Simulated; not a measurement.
# Calculated records

```cif
data_zr2nb
_symmetry_space_group_name_H-M 'I4/mmm'
_symmetry_Int_Tables_number 139
_cell_length_a 3.4727
_cell_length_b 3.4727
_cell_length_c 10.5612
_cell_angle_alpha 90.000
_cell_angle_beta 90.000
_cell_angle_gamma 90.000
_cell_volume 127.36
loop_
_atom_site_label
_atom_site_type_symbol
_atom_site_symmetry_multiplicity
_atom_site_Wyckoff_symbol
_atom_site_fract_x
_atom_site_fract_y
_atom_site_fract_z
_atom_site_occupancy
Nb1 Nb 2 a 0.00000 0.00000 0.00000 1
Zr1 Zr 4 e 0.00000 0.00000 0.34509 1
_calc_subject 'Zr2Nb in the C11b ordering: lattice stability ahead of a resistivity run'
_calc_method 'DFT PBE, scalar-relativistic, plane waves, PAW'
_calc_program 'unnamed code'
_calc_settings_of_one_run 'cutoff 420 eV, 6×6×6 k-mesh, Methfessel-Paxton occupations, smearing width 0.2 eV, 2×2×2 q-mesh'
_calc_cost '7 runs, 2.5 min in all on 4 threads of Arm Neoverse V2, shared host (the runs of this entry)'
_calc_notes 'The structure was built from a prototype and need not be the compound’s stable phase. The program’s warnings: vibrations at or below zero. The structure is a hand-built model.'
_calc_phonon_run_of_the_rows_without_a_label_of_their_own 'PBE, q 2×2×2, k 6×6×6'
_calc_softest_mode_on_the_q_mesh '-74 cm⁻¹ at q = (0.5, 0.5, 0)'
_calc_highest_frequency_solved_or_plainly_interpolated '176 cm⁻¹'
```

[Logs are printed without paths, hosts, clocks, repeated set-up lines and the standing remarks that a program may print on its own settings, such as how far it seeks lower states.]

[Hosts, paths, dates, database ids (printed as entryN), source tags and the programs' standing remarks are cut or masked in the printed files.]
